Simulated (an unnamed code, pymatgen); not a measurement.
# Mn2InAg4Sn: Debye–Waller damping

```cif
data_sample
_cell_length_a 3.11293
_cell_length_b 4.46573
_cell_length_c 10.62950
_cell_angle_alpha 90.0000
_cell_angle_beta 90.0000
_cell_angle_gamma 90.0000
_space_group_name_H-M_alt 'Pmm2'
_space_group_IT_number 25
loop_
_space_group_symop_operation_xyz
  'x,y,z'
  '-x,-y,z'
  '-x,y,z'
  'x,-y,z'
loop_
_atom_site_label
_atom_site_type_symbol
_atom_site_fract_x
_atom_site_fract_y
_atom_site_fract_z
_atom_site_occupancy
  Sn1 Sn 0.500000 0.500000 0.34398 1
  In1 In 0.000000 0.000000 0.15271 1
  Ag1 Ag 0.500000 0.000000 0.90766 1
  Ag2 Ag 0.000000 0.000000 0.43692 1
  Ag3 Ag 0.000000 0.500000 0.59459 1
  Ag4 Ag 0.500000 0.500000 0.06443 1
  Mn1 Mn 0.500000 0.000000 0.66256 1
  Mn2 Mn 0.000000 0.500000 0.83925 1
```

The structure is made up (other elements in a known structure type) and was relaxed with DFT (PBEsol) in that symmetry; it need not be stable.

These are simulated lines (pymatgen; kinematic powder X-ray diffraction, neutral independent atoms without anomalous dispersion, Lorentz-polarisation factor of an unpolarised beam without monochromator). The library's third form-factor coefficient of Sn was corrected from 2.118 to 2.78.

Radiation: Mo Kα (mean) X-rays, λ = 0.71073 Å; lines of intensity 1 or more, those present in all columns. Columns: (0) no thermal factor; (1) isotropic B of 0.64 Å² (Sn), 0.86 Å² (In), 0.63 Å² (Ag) and 0.84 Å² (Mn); (2) isotropic B of 1.28 Å² (Sn), 1.72 Å² (In), 1.26 Å² (Ag) and 1.68 Å² (Mn); (3) larger B, to be found. The cell is held.

```
2θ (°)  hkl  s² (Å⁻²)  I (0)  I (1)  I (2)  I (3)
  3.83  001    0.0022    9.1    9.6   10.1   11.3
  7.67  002    0.0089    7.2    7.6    7.9    8.8
  9.90  011    0.0147    1.9    2.0    2.1    2.3
 11.93  012    0.0214    1.1    1.2    1.2    1.4
 13.66  101    0.0280   13.2   13.6   14.0   14.9
 14.71  013    0.0325   15.4   15.7   15.9   16.5
 15.21  102    0.0346    6.6    6.7    6.8    7.0
 15.37  004    0.0354   19.7   19.8   20.0   20.3
 16.00  110    0.0383    3.2    3.3    3.3    3.4
 16.46  111    0.0405  100.0  100.0  100.0  100.0
 17.48  103    0.0457   24.2   24.0   23.7   23.1
 17.91  014    0.0479   63.1   62.6   62.1   61.2
 18.32  020    0.0501   47.1   46.6   46.0   45.0
 19.75  113    0.0582   58.7   57.7   56.7   54.7
 19.88  022    0.0590    1.4    1.4    1.4    1.4
 20.25  104    0.0612    2.1    2.0    2.0    1.9
 21.34  015    0.0679    1.7    1.6    1.6    1.5
 22.92  121    0.0782    6.3    6.2    6.1    5.8
 23.36  105    0.0811   10.9   10.4    9.9    9.0
 23.89  122    0.0848    4.0    3.7    3.5    3.2
 24.00  024    0.0855   11.2   10.5    9.8    8.6
 24.93  016    0.0922    2.3    2.1    2.0    1.7
```

**Question.** What mean B follows from the first and last columns?

ln(I/I₀) falls as −2B s², with s = sin θ/λ. The slope over the lines that keep I > 1.5 is -5.33 Å², so B ≈ 2.67 Å². The last column used isotropic B of 2.56 Å² (Sn), 3.44 Å² (In), 2.52 Å² (Ag) and 3.36 Å² (Mn); the stronger scatterers weigh most. In terms of ⟨u²⟩ = B/8π², that is 0.0338 Å².

Measured cost of this study's runs, whether or not they are used above (Mn2InAg4Sn), all on 4 threads of Arm Neoverse V1, shared host:

| program | run | level | atoms | k-mesh | cutoff | runs | wall time |
| --- | --- | --- | --- | --- | --- | --- | --- |
| pymatgen | X-ray powder pattern | – | – | – | – | 4 | 1.3 to 1.4 s each |
| unnamed code | cell relaxation | PBEsol, spin-polarised | 8 | 7×7×3 | 420 eV | 1 | 7.8 min |

[Logs are printed without paths, hosts, clocks, repeated set-up lines and the standing remarks that a program may print on its own settings, such as how far it seeks lower states.]

[A formula made up here can match a known compound.]
